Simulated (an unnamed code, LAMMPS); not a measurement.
# Which site? Al in place of B in glassy B2O3 (90 atoms), part 2 of 3

Aim: make Al in place of B at several sites of glassy B2O3 (90 atoms), relax each, and compare their energies.

unnamed code; Kohn-Sham DFT, PBE, PAW (set soft_2), plane waves.

The cell: 36 B and 54 O. The quench rate of 50 K/ps is orders of magnitude faster than experiment. The starting topology of bonds comes from the classical model. Only the Γ point is sampled, in a cell whose shortest periodic width is 10 Å.

So far. Step 2 (Single point at the start): The r.m.s. force at the start is 0.65 eV/Å. Step 3 (Relaxation): The relaxation converged after 31 steps, 8.66 eV below its start, with a largest force component of 0.045 eV/Å.

### 4. Single point at the relaxed geometry

One more single point at the end of the walk gives the fuller output and checks the residual forces.

input.yaml reads:

```yaml
crystal:
  lattice:
    - [10.25153, 0.0, 0.0]
    - [0.0, 10.25153, 0.0]
    - [0.0, 0.0, 10.25153]
  atoms:
    - { symbol: B, position: [0.2387, 0.79563, 0.6126] }
    - { symbol: B, position: [0.27831, 0.24791, 0.4046] }
    - { symbol: B, position: [0.78904, 0.90526, 0.09161] }
    - { symbol: B, position: [0.0934, 0.39763, 0.79008] }
    - { symbol: B, position: [0.89114, 0.69203, 0.46622] }
    - { symbol: B, position: [0.03254, 0.15986, 0.72812] }
    [... 78 atom lines left out ...]
    - { symbol: O, position: [0.98324, 0.75445, 0.39197] }
    - { symbol: O, position: [0.06469, 0.80852, 0.92453] }
    - { symbol: O, position: [0.42029, 0.45681, 0.88567] }
    - { symbol: O, position: [0.79044, 0.1646, 0.02071] }
    - { symbol: O, position: [0.36738, 0.82804, 0.63099] }
    - { symbol: O, position: [0.85015, 0.55017, 0.17894] }
kpoints:
  mp_grid: { grid: [1, 1, 1] }
hamiltonian:
  xc: pbe
scf:
  occupations: { method: fixed }
output:
  forces: true
  stress: true
  populations: true
  dos:
    method: { smearing: { sigma: 0.1 } }
    de: 0.1
    projected: { site_lists: { B: [B], O: [O] } }
  eigenvalues: true
  write_density: true
  write_potential: true
  volumetric_format: npy
```

Run with:

```sh
$ dft run input.yaml --threads 4 --pin off --max-ram 8192MiB --backend cpu --events-out ev --progress --plain --runs-dir out
```

Numbers of over 12 decimals in the logs are rounded to 6 here.

What it wrote:

```text
[...]
Crystal: 90 atoms, lattice volume = 1077.373 Å³
Basis set: ecut = 420 eV, 21079 PW (Γ), exchange–correlation on 144×144×144 points (8 copies of the dense FFT grid, shifted against one another)
Bands: 306, of which v1, the nominal top of the filled ones, is band 216 counted from 1 (215 counted from 0)
Symmetry: 1 space group operations
[...]
k-points: 1
[...]
SCF iter   1: F=—  HF=-36329.458160 eV  |F-HF|=—  |Δ(HF+E_count)|=         —  Δρ=3.65e-3  dr2=1.11e-1  ethr=1.77e-3  ⟨swp⟩=5.0  Hψ=1062  notcnv=0  defer=85
[...]
SCF iter   9: F=-36329.477481 eV  HF=-36329.477481 eV  |F-HF|=1.83e-9  |Δ(HF+E_count)|=   1.48e-8  Δρ=7.39e-7  dr2=7.53e-9  ethr=2.31e-11  ⟨swp⟩=8.0  Hψ=1612  notcnv=0
SCF 1 converged in 9 iterations: F = -36329.477481 eV  dr2 = 7.53e-9
[...]
WARN: The input density's exchange-correlation potential varies sharply where the density is thin. Do not read a vacuum level from v_tot or v_xc, or from such a field of the output density. On a cell that repeats whose density bears no net charge and no dipole along the vacuum's axis use v_es (v_loc + v_h of the components); [...]
SCF converged after 9 iterations
Free energy (F): -36329.477481 eV
[...]
Internal energy: -36329.477481 eV  (E = F + TS)
E sigma→0 (E₀):  -36329.477481 eV
Fermi energy:    0.645987 eV
[...]
--- Forces (eV/Å), atoms counted from 1 ---
  atom   1  B     -0.00724960    -0.00715176    -0.02242468
  atom   2  B     -0.00377828    -0.00070198     0.02438918
  atom   3  B      0.01041259     0.00158292    -0.01275730
  atom   4  B      0.01401629    -0.02753693     0.01942929
  atom   5  B      0.00128216     0.01550309    -0.00877392
  atom   6  B     -0.02020816     0.00670550     0.01206863
  atom   7  B      0.00569083     0.00940602     0.00266469
  atom   8  B      0.00152951     0.00195201    -0.00236177
  atom   9  B      0.00654374     0.00322496    -0.00013635
  atom  10  B     -0.01036910     0.02567039    -0.02095998
  atom  11  B      0.00456292     0.00509394     0.00184744
  atom  12  B      0.01125929     0.00491762    -0.01483090
  atom  13  B      0.00140866    -0.00515827     0.00396818
  atom  14  B     -0.00421496     0.01059478    -0.03869294
[...]
atom  89  O     -0.02096283     0.00570924    -0.00266202
  atom  90  O     -0.00696191    -0.00500720    -0.00855831
  max |Σ_I F_I| component: 2.47e-5 eV/Å
--- Stress (GPa, compression-positive) ---
        0.084884       1.396858      -0.191080
        1.396849      -0.428240       1.326358
       -0.191085       1.326358      -0.698085
  P = ⅓ Tr σ = -0.3471 GPa (-3.471 kbar)
--- Band table (eV) ---
[...]
--- Löwdin populations: 90 sites ---
  site symbol       q [e]
     0      B      2.3224
     1      B      2.3032
     2      B      2.3173
[...]
89      O      6.3958
  spilling = 0.009600 (of n_electrons = 432.000000)
```

It took 6 s on 4 threads of Intel Xeon 6975P-C (Granite Rapids), shared host; peak memory 1.3 GiB.

The program notes that the exchange-correlation potential is rough where the density is thin.

The run gave:

| Item | Value |
| --- | --- |
| free energy | -36329.4775 eV |
| free energy per atom | -403.6609 eV/atom |
| SCF cycles | 9 |
| pressure | -0.3471 GPa |
| r.m.s. force component | 0.01101 eV/Å |
| longest force | 0.04703 eV/Å |
| Fermi energy | 0.646 eV |
| gap (highest filled to lowest empty level) | 5.638 eV |
| spilling of the projection | 0.0096 |

### 5. Al on a site of B, site B24

The site has 3 bonded neighbours (O3) at 1.37 Å on average, by cutoffs that count no bonds between two metal atoms or like ions. The change is made in the relaxed cell and the atoms are relaxed again, with spin allowed.

input.yaml reads:

```yaml
crystal:
  lattice:
    - [10.25153, 0.0, 0.0]
    - [0.0, 10.25153, 0.0]
    - [0.0, 0.0, 10.25153]
  atoms:
    [... atom lines 1 to 20 left out ...]
    - { symbol: B, position: [0.64882, 0.21761, 0.75089] }
    - { symbol: B, position: [0.45539, 0.52632, 0.57221] }
    - { symbol: B, position: [0.0168, 0.52011, 0.593] }
    - { symbol: Al, position: [0.47832, 0.54773, 0.33467], spin: 0.6 }
    - { symbol: B, position: [0.29613, 0.47033, 0.93323] }
    - { symbol: B, position: [0.26392, 0.16017, 0.64773] }
    - { symbol: B, position: [0.10792, 0.42948, 0.37198] }
    [... atom lines 28 to 90 left out ...]
magnetization:
  spin_polarized: true
kpoints:
  mp_grid: { grid: [1, 1, 1] }
hamiltonian:
  xc: pbe
scf:
  occupations: { method: fermi_dirac, width: 0.025 }
  lower_state_search: "off"
output:
  forces: true
  eigenvalues: true
relax:
  f_tol: 0.05
  max_steps: 90
```

What it wrote:

```text
[...]
Crystal: 90 atoms, lattice volume = 1077.373 Å³
Basis set: ecut = 420 eV, 21079 PW (Γ), exchange–correlation on 144×144×144 points (8 copies of the dense FFT grid, shifted against one another)
Bands: 308, of which v1, the nominal top of the filled ones, is band 216 counted from 1 (215 counted from 0)
Symmetry: 1 space group operations
[...]
k-points: 1
[...]
Starting moments: Σ|m| = 2.4 μB on 4 of 90 sites
[...]
SCF iter   1: F=—  HF=-36748.187688 eV  |F-HF|=—  |Δ(HF+E_count)|=         —  Δρ=6.54e-2 (↑5.92e-2 ↓6.54e-2)  dr2=1.43e2  dr2_m=9.80e-1  M=0.000 μB ∫|m|=0.224 μB  β_m=0.30  ethr=3.10e-3  ⟨swp⟩=6.0  Hψ=2676  notcnv=0  defer=77
[...]
spin=Collinear: Resta preconditioning applied to the charge; magnetization (m = ρ↑ − ρ↓) channel mixes plain (no charge-response kernel on spin).
SCF iter   2: F=—  HF=-36713.176116 eV  |F-HF|=—  |Δ(HF+E_count)|=    3.50e1  Δρ=3.27e-2 (↑2.91e-2 ↓3.27e-2)  dr2=3.59e1  dr2_m=4.92e-1  M=0.000 μB ∫|m|=0.187 μB  β_m=0.30  ethr=3.10e-3  ⟨swp⟩=3.0  Hψ=1167  notcnv=0  defer=170
[...]
SCF iter   7: F=—  HF=-36702.562141 eV  |F-HF|=—  |Δ(HF+E_count)|=   1.39e-2  Δρ=1.46e-3 (↑1.46e-3 ↓1.42e-3)  dr2=2.09e-3  dr2_m=1.99e-2  M=0.000 μB ∫|m|=0.061 μB  β_m=0.30  ethr=1.78e-6  ⟨swp⟩=2.0  Hψ=903  notcnv=0  defer=170
[...]
spin-set hold released at iteration 7 (site moments contracting): the magnetisation degrees of freedom join the quasi-Newton model from the next iteration; the mixer history was flushed
SCF iter   8: F=—  HF=-36702.566828 eV  |F-HF|=—  |Δ(HF+E_count)|=   4.69e-3  Δρ=1.06e-3 (↑1.06e-3 ↓1.06e-3)  dr2=1.13e-3  dr2_m=1.08e-2  M=0.000 μB ∫|m|=0.049 μB  β_m=0.65  ethr=4.85e-7  ⟨swp⟩=2.0  Hψ=772  notcnv=0  defer=170
[...]
SCF iter  11: F=-36702.572523 eV  HF=-36702.572525 eV  |F-HF|=1.70e-6  |Δ(HF+E_count)|=   9.48e-6  Δρ=7.99e-6 (↑7.68e-6 ↓7.99e-6)  dr2=2.44e-6  dr2_m=2.47e-7  M=0.000 μB ∫|m|=0.001 μB  ethr=4.28e-9  ⟨swp⟩=4.0  Hψ=2185  notcnv=0
WARN: the starting moments were not kept: the SCF closed with an absolute magnetisation of 7.1e-4 μB, where they sum to 2.4 μB in size (4 sites). That is at most 0.1 of that sum. Measured as dr2_m measures the in/out step, that magnetisation stands 5.9e-8 eV from none, [...]
SCF 1 converged in 11 iterations: F = -36702.572523 eV  dr2 = 2.44e-6
[...]
relax step   1: F+E_penalty+E_count = -36702.57252335 eV  Δ(F+E_penalty+E_count) = +0.000e0 eV  max|allowed force component| = 2.114e1 eV/Å  Δτ_max = 0.0000 Å  (11 SCF iters, dr2 threshold 6.25e-5 eV, accepted)
[... from here on, the SCF cycles and remarks between the steps are left out ...]
relax step   2: F+E_penalty+E_count = -36708.55460671 eV  Δ(F+E_penalty+E_count) = -5.982e0 eV  max|allowed force component| = 8.192e0 eV/Å  Δτ_max = 0.1444 Å  (6 SCF iters, dr2 threshold 1.00e-4 eV, accepted)
relax step   3: F+E_penalty+E_count = -36710.38998529 eV  Δ(F+E_penalty+E_count) = -1.835e0 eV  max|allowed force component| = 2.953e0 eV/Å  Δτ_max = 0.2000 Å  (7 SCF iters, dr2 threshold 1.00e-4 eV, accepted)
relax step   4: F+E_penalty+E_count = -36710.83124906 eV  Δ(F+E_penalty+E_count) = -4.413e-1 eV  max|allowed force component| = 1.011e0 eV/Å  Δτ_max = 0.2000 Å  (6 SCF iters, dr2 threshold 1.00e-4 eV, accepted)
relax step   5: F+E_penalty+E_count = -36710.81146299 eV  Δ(F+E_penalty+E_count) = +1.979e-2 eV  max|allowed force component| = 9.515e-1 eV/Å  Δτ_max = 0.2000 Å  (6 SCF iters, dr2 threshold 1.00e-4 eV, rejected (line search))
relax step   6: F+E_penalty+E_count = -36710.91258574 eV  Δ(F+E_penalty+E_count) = -8.134e-2 eV  max|allowed force component| = 1.385e-1 eV/Å  Δτ_max = 0.0955 Å  (9 SCF iters, accepted)
relax step   7: F+E_penalty+E_count = -36710.93021257 eV  Δ(F+E_penalty+E_count) = -1.763e-2 eV  max|allowed force component| = 3.140e-1 eV/Å  Δτ_max = 0.1000 Å  (10 SCF iters, accepted)
relax step   8: F+E_penalty+E_count = -36710.94252898 eV  Δ(F+E_penalty+E_count) = -1.232e-2 eV  max|allowed force component| = 1.121e-1 eV/Å  Δτ_max = 0.0358 Å  (6 SCF iters, dr2 threshold 6.16e-6 eV, accepted)
relax step   9: F+E_penalty+E_count = -36710.94631236 eV  Δ(F+E_penalty+E_count) = -3.783e-3 eV  max|allowed force component| = 9.744e-2 eV/Å  Δτ_max = 0.0180 Å  (8 SCF iters, accepted)
relax step  10: F+E_penalty+E_count = -36710.95067540 eV  Δ(F+E_penalty+E_count) = -4.363e-3 eV  max|allowed force component| = 8.826e-2 eV/Å  Δτ_max = 0.0228 Å  (8 SCF iters, accepted)
relax step  11: F+E_penalty+E_count = -36710.96281092 eV  Δ(F+E_penalty+E_count) = -1.214e-2 eV  max|allowed force component| = 1.074e-1 eV/Å  Δτ_max = 0.0758 Å  (7 SCF iters, dr2 threshold 5.88e-6 eV, accepted)
relax step  12: F+E_penalty+E_count = -36710.97771129 eV  Δ(F+E_penalty+E_count) = -1.490e-2 eV  max|allowed force component| = 3.523e-1 eV/Å  Δτ_max = 0.1163 Å  (8 SCF iters, dr2 threshold 9.47e-6 eV, accepted)
relax step  13: F+E_penalty+E_count = -36710.98683499 eV  Δ(F+E_penalty+E_count) = -9.124e-3 eV  max|allowed force component| = 7.646e-1 eV/Å  Δτ_max = 0.1944 Å  (6 SCF iters, dr2 threshold 1.00e-4 eV, accepted)
relax step  14: F+E_penalty+E_count = -36711.04472533 eV  Δ(F+E_penalty+E_count) = -5.789e-2 eV  max|allowed force component| = 6.733e-1 eV/Å  Δτ_max = 0.0572 Å  (5 SCF iters, dr2 threshold 1.00e-4 eV, accepted)
relax step  15: F+E_penalty+E_count = -36710.98885248 eV  Δ(F+E_penalty+E_count) = +5.587e-2 eV  max|allowed force component| = 7.582e-1 eV/Å  Δτ_max = 0.2000 Å  (6 SCF iters, dr2 threshold 1.00e-4 eV, rejected (line search))
relax step  16: F+E_penalty+E_count = -36711.10889261 eV  Δ(F+E_penalty+E_count) = -6.417e-2 eV  max|allowed force component| = 4.546e-1 eV/Å  Δτ_max = 0.0889 Å  (10 SCF iters, accepted)
relax step  17: F+E_penalty+E_count = -36711.14201557 eV  Δ(F+E_penalty+E_count) = -3.312e-2 eV  max|allowed force component| = 2.144e-1 eV/Å  Δτ_max = 0.1000 Å  (6 SCF iters, dr2 threshold 9.42e-5 eV, accepted)
relax step  18: F+E_penalty+E_count = -36711.15095610 eV  Δ(F+E_penalty+E_count) = -8.941e-3 eV  max|allowed force component| = 1.524e-1 eV/Å  Δτ_max = 0.0348 Å  (6 SCF iters, dr2 threshold 1.02e-5 eV, accepted)
relax step  19: F+E_penalty+E_count = -36711.12659235 eV  Δ(F+E_penalty+E_count) = +2.436e-2 eV  max|allowed force component| = 4.888e-1 eV/Å  Δτ_max = 0.2000 Å  (8 SCF iters, dr2 threshold 5.17e-6 eV, rejected (line search))
relax step  20: F+E_penalty+E_count = -36711.17017378 eV  Δ(F+E_penalty+E_count) = -1.922e-2 eV  max|allowed force component| = 7.003e-2 eV/Å  Δτ_max = 0.0851 Å  (10 SCF iters, accepted)
relax step  21: F+E_penalty+E_count = -36711.16029496 eV  Δ(F+E_penalty+E_count) = +9.879e-3 eV  max|allowed force component| = 1.924e-1 eV/Å  Δτ_max = 0.1000 Å  (9 SCF iters, rejected (line search))
relax step  22: F+E_penalty+E_count = -36711.17564162 eV  Δ(F+E_penalty+E_count) = -5.468e-3 eV  max|allowed force component| = 5.553e-2 eV/Å  Δτ_max = 0.0481 Å  (9 SCF iters, accepted)
relax step  23: F+E_penalty+E_count = -36711.17760628 eV  Δ(F+E_penalty+E_count) = -1.965e-3 eV  max|allowed force component| = 7.925e-2 eV/Å  Δτ_max = 0.0500 Å  (8 SCF iters, accepted)
relax step  24: F+E_penalty+E_count = -36711.17890495 eV  Δ(F+E_penalty+E_count) = -1.299e-3 eV  max|allowed force component| = 1.800e-1 eV/Å  Δτ_max = 0.0288 Å  (6 SCF iters, dr2 threshold 3.95e-6 eV, accepted)
relax step  25: F+E_penalty+E_count = -36711.17974656 eV  Δ(F+E_penalty+E_count) = -8.416e-4 eV  max|allowed force component| = 6.112e-2 eV/Å  Δτ_max = 0.0330 Å  (5 SCF iters, dr2 threshold 3.24e-5 eV, accepted)
relax step  26: F+E_penalty+E_count = -36711.18071423 eV  Δ(F+E_penalty+E_count) = -9.677e-4 eV  max|allowed force component| = 1.987e-2 eV/Å  Δτ_max = 0.0115 Å  (7 SCF iters, accepted)
SCF converged after 7 iterations
Magnetization: 0.0000 μB (216.0000 up, 216.0000 down)
Absolute magnetization: 0.0000 μB (∫|ρ↑−ρ↓|, with the PAW one-centre terms)
[...]
Per-site moments (μB) at R_I (Å): [(2.1378828279261106e-9, 0.562539), (1.3779127085105777e-9, 0.565459), (-5.220920386149325e-10, 0.561344), (1.9462694936293585e-9, 0.561881), (3.087816940438381e-9, 0.557959), [...]
Free energy (F): -36711.180714 eV
[...]
Internal energy: -36711.180714 eV  (E = F + TS)
E sigma→0 (E₀):  -36711.180714 eV
Fermi energy:    3.477821 eV
[...]
--- Forces (eV/Å), atoms counted from 1 ---
  atom   1  B     -0.00283524    -0.01151758     0.00284261
  atom   2  B      0.00443908     0.00049212     0.00018201
  atom   3  B      0.00199368    -0.00051571    -0.00520221
  atom   4  B      0.00331654     0.00048846     0.00289519
  atom   5  B      0.00668703    -0.00829277    -0.00131304
  atom   6  B      0.00297512     0.00246762    -0.00286204
  atom   7  B      0.01762485     0.00195860     0.00394348
  atom   8  B     -0.00154658     0.00192342     0.00214131
  atom   9  B      0.01248384     0.00823304     0.01775750
  atom  10  B     -0.00842046    -0.00825660     0.00016148
  atom  11  B      0.00475638     0.01280609    -0.00102808
  atom  12  B     -0.01047653    -0.00229790    -0.00773573
  atom  13  B      0.00035350    -0.00789837    -0.01986672
  atom  14  B      0.00549695     0.00225425    -0.00109037
[...]
atom  89  O      0.00444228     0.00371507     0.00333244
  atom  90  O      0.00387788    -0.00020165    -0.00103950
  max |Σ_I F_I| component: 5.04e-5 eV/Å
--- Band table (eV) ---
[...]
--- Relaxed structure (26 steps of the walk, 22 accepted, 0 SCFs on fresh bases) ---
  F+E_penalty+E_count = -36711.18071423 eV   max|allowed force component| = 1.987e-2 eV/Å
  atoms:
    - { symbol: B, position: [0.224785, 0.793447, 0.625512] }
    - { symbol: B, position: [0.274277, 0.242467, 0.424079] }
    - { symbol: B, position: [0.792026, 0.913284, 0.083005] }
    - { symbol: B, position: [0.070919, 0.392590, 0.770595] }
[...]
- { symbol: O, position: [0.858183, 0.542199, 0.180557] }
```

Run time: 3.5 min. Hardware: 4 threads; peak memory 2.2 GiB.

The program notes that starting moments were not kept.

The relaxation converged after 26 steps, 8.61 eV below its start, with a largest force component of 0.020 eV/Å.

A closer look about the Al atom, after relaxation: 10 atoms, nearest first, numbered in the order of the input, with positions taken from that point.

| atom | x | y | z | distance (Å) | bonds |
| --- | --- | --- | --- | --- | --- |
| Al24 | 0.00 | 0.00 | 0.00 | 0.00 | 4 |
| O82 | 1.62 | 0.52 | 0.17 | 1.71 | 2 |
| O62 | -0.65 | -0.44 | 1.53 | 1.72 | 2 |
| O56 | -0.36 | -1.04 | -1.36 | 1.75 | 2 |
| O69 | -1.20 | 1.10 | -1.14 | 1.99 | 3 |
| B13 | -1.18 | -0.17 | -1.96 | 2.29 | 3 |
| B22 | -0.05 | -0.49 | 2.74 | 2.79 | 3 |
| B7 | 2.15 | 1.65 | 0.67 | 2.79 | 3 |
| B36 | -1.84 | 2.37 | -0.96 | 3.16 | 3 |
| O81 | 1.44 | 2.86 | 0.54 | 3.25 | 2 |

The column of bonds counts only the pairs O-B within 1.82 Å, O-Al within 2.19 Å; other neighbours, such as metal atoms beside each other in a compound, aren't counted, and periodic images can show an atom twice.

The largest move is 0.72 Å, by O56.

(Part 2 of 3 ends here.)

[Logs are printed without paths, hosts, clocks, repeated set-up lines and the standing remarks that a program may print on its own settings, such as how far it seeks lower states.]

[Hosts, paths, dates, database ids (printed as entryN), source tags and the programs' standing remarks are cut or masked in the printed files.]
